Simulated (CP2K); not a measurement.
Consider acetylacetone enol at its PBE geometry (Å).

```xyz
15

C     2.5272   -0.0756    0.2176
C     1.0822   -0.4992    0.0026
O     0.8021   -1.6866   -0.2151
C     0.0903    0.5765    0.0701
C    -1.2575    0.4220   -0.0477
C    -2.0213   -0.8338   -0.2810
O    -2.0983    1.4929    0.0481
H     2.8461    0.6032   -0.5876
H     2.6375    0.4738    1.1641
H     3.1745   -0.9589    0.2244
H     0.4739    1.5859    0.2469
H    -2.7936   -0.9381    0.4947
H    -2.5456   -0.7671   -1.2465
H    -1.3498   -1.6952   -0.2823
H    -1.5678    2.3002    0.1916
```

Method: CP2K XAS_TDP, all-electron GAPW, PBEh(45%), aug-cc-pVDZ, TDA, no relativity.

Q: Predict the bright core excitations at the C K edge.

Leading lines: C1 284.35 eV, C2 282.00 eV, C4 281.21 eV, C5 282.32 eV and C6 284.71 eV. The leading line of an atom is its first one with 35 % of the strongest within 2.5 eV of its lowest line over the strength cut. 

The first six lines of each atom computed with a strength over 0.0015:

```
                    atom  energy (eV)  states  strength, one atom
C1 (bonded to C and 3 H)       283.74       1              0.0070
                               284.35       1              0.0208
                               284.65       1              0.0078
                               285.00       1              0.0138
                               285.49       1              0.0062
                               286.08       1              0.0033
C2 (bonded to 2 C and O)       282.00       1              0.0651
                               286.90       1              0.0074
                               287.34       1              0.0018
                               288.02       1              0.0037
                               288.05       1              0.0018
                               288.25       1              0.0039
C4 (bonded to 2 C and H)       281.21       1              0.0176
                               283.53       1              0.0129
                               283.91       1              0.0250
                               284.82       1              0.0038
                               284.87       1              0.0041
                               285.19       1              0.0080
C5 (bonded to 2 C and O)       282.32       1              0.0669
                               286.56       1              0.0032
                               287.46       1              0.0204
                               287.70       1              0.0021
                               288.02       1              0.0071
                               288.69       1              0.0022
C6 (bonded to C and 3 H)       283.94       1              0.0043
                               284.56       1              0.0052
                               284.71       1              0.0189
                               285.18       1              0.0029
                               285.38       1              0.0078
                               285.59       1              0.0035
```

Lines are vertical, at one geometry, with no vibrational structure. Without a correction of the core level, line positions, and the gaps between valence and Rydberg lines, follow the share of exact exchange. At this level such K lines come out 3 to 6 eV under measured ones. These values hold no scalar relativity, about 0.1 eV for C 1s. Rydberg lines, and the discretised continuum above threshold, depend on the basis and the box.

Cost of the run (CP2K, core-level spectrum, PBEh(45%), all-electron, C5H8O2, 15 atoms, basis aug-cc-pVDZ): 1.9 min of wall time on 2 threads of Arm Neoverse V2, shared host.

[Banner, clock and machine lines of the logs are left out without a mark of their own.]

[Logs are printed without paths, hosts, clocks, repeated set-up lines and the standing remarks that a program may print on its own settings, such as how far it seeks lower states.]

[Hosts, paths, dates, database ids (printed as entryN), source tags and the programs' standing remarks are cut or masked in the printed files.]
